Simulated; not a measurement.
# How many bands does the GW gap of ZrS2 (1T monolayer) need?, part 2 of 2

Aim: see how the G0W0 gap of ZrS2 (1T monolayer) on LDA moves with empty bands and screening cutoff, and what each rung costs.

G0W0 on LDA, plane waves, PAW. Known limits of the many-body steps: not at the basis limit; coarse mesh for a sheet; no spin-orbit coupling.

So far. Step 5 (1570 empty bands, screening to 165 eV): Against the run with 6×6×1 mesh, 854 empty bands, screening to 110 eV, the gap moves by +0.05 eV.

## (6) Changing the k mesh: 3×3×1 mesh, 397 empty bands, screening to 66 eV

Only the mesh changes. It samples the long-range screening, which converges on its own terms. Bands and cutoff differ from the step before, so it is read against an earlier run that matches them.

The input, input.yaml:

```yaml
crystal:
  lattice:
    - [3.6110148621, 0.0, 0.0]
    - [-1.8055074311, 3.127230604, 0.0]
    - [0.0, 0.0, 28.9]
  atoms:
    - { symbol: Zr, position: [0.0, 0.0, 0.5] }
    - { symbol: S, position: [0.3333333333, 0.6666666667, 0.5497185751] }
    - { symbol: S, position: [0.6666666667, 0.3333333333, 0.4502814249] }
  periodic: [true, true, false]
kpoints:
  mp_grid: { grid: [3, 3, 1] }
hamiltonian:
  xc: lda
scf:
  occupations: { method: fixed }
gw:
  n_empty_bands: 397
  ecut_chi: 66.0
  qp_bands: [v2, c2]
  qp_kpoints: band_edges
  screening: { model: contour_deformation }
```

Run with:

```sh
$ dft run input.yaml --threads 3 --pin off --max-ram 92160MiB --backend cuda --events-out ev --progress --plain --runs-dir out --devices 1 --max-vram 13GiB
```

Numbers of over 12 decimals in the logs are rounded to 6 here.

Log:

```text
GPUs: using 1 of 1 available (devices: 1).
[...]
GPU FFT provider: cuFFT
GPU libraries: cuBLAS 13.8.2, cuFFT 12.4.0, cuSOLVER 12.3.4
Crystal: 3 atoms, lattice volume = 326.353 Å³
Basis set: ecut = 420 eV, 6301 PW (Γ)
Bands: 16, of which v1, the nominal top of the filled ones, is band 12 counted from 1 (11 counted from 0)
Symmetry: 12 space group operations
[...]
k-points: 3 of 9
[...]
0    13     -4.9703   -10.1325    -5.2962   -16.2828  0.6854    -4.0618    -4.1161  root
     0    14     -4.9703   -10.1325    -5.2962   -16.2828  0.6854    -4.0618    -4.1161  root
     1    11     -7.4686   -18.1885     2.4202   -15.6436  0.6705    -7.5943    -7.5934  root
     1    12     -7.3216   -17.6746     2.4136   -15.1525  0.6695    -7.4306    -7.4300  root
     1    13     -5.3552    -9.8622    -4.5328   -15.0809  0.6888    -4.6402    -4.6694  root
     1    14     -3.3690   -10.9202    -5.7961   -17.5938  0.6657    -2.4479    -2.4914  root
[key lines of the parts left out:]
SCF converged after 9 iterations
Free energy (F): -5820.923583 eV
Fermi energy:    -6.443637 eV
```

Wall time 13 s (1 × NVIDIA H100 80GB HBM3 (shared by 6 runs) with 3 threads of AMD EPYC 7R13 (Zen 3), shared host); peak memory 1.3 GiB; 8.2 s of CPU time.

Numbers from this step:

* bands summed: 409
* plane waves in the screening matrix: 417
* G0W0 gap on the mesh: 1.848 eV
* k of the valence top: 0, 0, 0
* k of the conduction bottom: 0, 0.3333, 0
* starting gap on the mesh: 1.088 eV
* least direct G0W0 gap on the computed points: 2.401 eV

Against the run with 6×6×1 mesh, 397 empty bands, screening to 66 eV, the gap moves by −0.23 eV, while the start moved by +0.11 eV. A band edge is found at another k point on this mesh.

## (7) Changing the k mesh: 12×12×1 mesh, 397 empty bands, screening to 66 eV

input.yaml, as its differences from that of step 6:

```diff
@@ -11,3 +11,3 @@
 kpoints:
-  mp_grid: { grid: [3, 3, 1] }
+  mp_grid: { grid: [12, 12, 1] }
 hamiltonian:
```

Log:

```text
GPUs: using 1 of 1 available (devices: 1).
[...]
GPU FFT provider: cuFFT
GPU libraries: cuBLAS 13.8.2, cuFFT 12.4.0, cuSOLVER 12.3.4
Crystal: 3 atoms, lattice volume = 326.353 Å³
Basis set: ecut = 420 eV, 6301 PW (Γ)
Bands: 16, of which v1, the nominal top of the filled ones, is band 12 counted from 1 (11 counted from 0)
Symmetry: 12 space group operations
[...]
k-points: 19 of 144
[...]
17    14     -3.4612   -10.5437    -5.1587   -16.7001  0.6870    -2.4046    -2.4635  root
    18    11     -8.4271   -18.1277     2.5687   -15.2563  0.6598    -8.7326    -8.7298  root *
    18    12     -8.1620   -18.0005     2.6753   -14.9021  0.6857    -8.5944    -8.5852  root *
    18    13     -4.1699   -10.0641    -5.1957   -16.3118  0.7090    -3.0519    -3.1178  root *
    18    14     -3.3427   -10.6795    -5.2551   -16.9392  0.6835    -2.2767    -2.3381  root *
[key lines of the parts left out:]
SCF converged after 8 iterations
Free energy (F): -5821.128005 eV
Fermi energy:    -6.508071 eV
```

Wall time 69 s (1 × NVIDIA H100 80GB HBM3 (shared by 6 runs) with 3 threads); peak memory 2.6 GiB.

This step gave:

- bands summed: 409
- plane waves in the screening matrix: 417
- G0W0 gap on the mesh: 2.182 eV
- k of the valence top: 0, 0, 0
- k of the conduction bottom: 0, -0.5, 0
- starting gap on the mesh: 0.9874 eV
- least direct G0W0 gap on the computed points: 2.906 eV

Against the run with 3×3×1 mesh, 397 empty bands, screening to 66 eV, the gap moves by +0.33 eV, while the start moved by −0.10 eV. A band edge is found at another k point on this mesh.

## (8) Side by side

Times are wall times on 1 × NVIDIA H100 80GB HBM3 (shared by 6 runs) with 3 threads of AMD EPYC 7R13 (Zen 3), shared host, good to a factor of about two.

| mesh | files | frequency | bands summed | cutoff (eV) | start (eV) | G0W0 (eV) | time | host memory (GiB) |
| --- | --- | --- | --- | --- | --- | --- | --- | --- |
| 6×6×1 | default PAW | contour deformation | 152 | 33 | 0.978 | 2.025 | 11 s | 1.2 |
| 6×6×1 | default PAW | contour deformation | 409 | 66 | 0.978 | 2.079 | 21 s | 1.7 |
| 6×6×1 | default PAW | contour deformation | 866 | 110 | 0.978 | 2.172 | 43 s | 2.7 |
| 6×6×1 | default PAW | contour deformation | 1582 | 165 | 0.978 | 2.226 | 1.8 min | 5.4 |
| 3×3×1 | default PAW | contour deformation | 409 | 66 | 1.088 | 1.848 | 13 s | 1.3 |
| 12×12×1 | default PAW | contour deformation | 409 | 66 | 0.987 | 2.182 | 69 s | 2.6 |

The parts of the quasiparticle energy at the two band edges (eV; QP = start + Σx + Σc − Vxc):

| run | edge | start | Σx | Σc | Vxc | Z | QP |
| --- | --- | --- | --- | --- | --- | --- | --- |
| 152 bands | valence top | -6.50 | -18.15 | 2.08 | -16.15 | 0.72 | -6.42 |
| 152 bands | conduction bottom | -5.52 | -10.25 | -3.69 | -15.07 | 0.72 | -4.39 |
| 409 bands | valence top | -6.50 | -18.15 | 1.76 | -16.15 | 0.71 | -6.74 |
| 409 bands | conduction bottom | -5.52 | -10.25 | -3.96 | -15.07 | 0.71 | -4.66 |
| 866 bands | valence top | -6.50 | -18.15 | 1.52 | -16.15 | 0.70 | -6.98 |
| 866 bands | conduction bottom | -5.52 | -10.25 | -4.10 | -15.07 | 0.71 | -4.80 |
| 1582 bands | valence top | -6.50 | -18.15 | 1.38 | -16.15 | 0.70 | -7.12 |
| 1582 bands | conduction bottom | -5.52 | -10.25 | -4.19 | -15.07 | 0.71 | -4.89 |

## (9) What came out

| Quantity | Value |
| --- | --- |
| 152 bands, 33 eV | 2.025 eV |
| 409 bands, 66 eV | 2.079 eV |
| 866 bands, 110 eV | 2.172 eV |
| 1582 bands, 165 eV | 2.226 eV |
| estimated limit in bands and cutoff | 2.29 eV |
| mesh and start | 6×6×1, LDA |

In words: A line in one over the bands through the two highest rungs gives 2.29 eV, +0.06 eV from the top rung; the pair below gives 2.25 eV, so the estimate is still climbing. The rungs stand 0.27 eV (152 bands), 0.21 eV (409 bands), 0.12 eV (866 bands) and 0.06 eV (1582 bands) from it. From 152 to 1582 bands the gap moves by +0.20 eV while the time grows 10-fold. Σc changes by −0.70 eV at the valence top and −0.50 eV at the conduction bottom, so the levels themselves move more than the gap between them. On the 3×3×1 mesh in place of 6×6×1 the gap differs by −0.23 eV, of which +0.11 eV is already in the start. On the 12×12×1 mesh in place of 6×6×1 the gap differs by +0.10 eV, of which +0.01 eV is already in the start. The cheapest rung within 0.1 eV of this estimate is that with 1582 bands (1.8 min). The mesh in the plane is coarse for a sheet; gap and any exciton binding can still move on denser ones. The many-body steps are scalar-relativistic: spin-orbit coupling is not in them.

[Paths, hosts, dates, memory and timing lines, banners, echoed tables and standing remarks are left out of the program output.]

[Logs are printed without paths, hosts, clocks, repeated set-up lines and the standing remarks that a program may print on its own settings, such as how far it seeks lower states.]

[Runs of the session that timed out or met a known fault of the program may be left out.]

[Cells called generated may have been cut or substituted from an entry of the Crystallography Open Database or the Materials Project.]

[Hosts, paths, dates, database ids (printed as entryN), source tags and the programs' standing remarks are cut or masked in the printed files.]
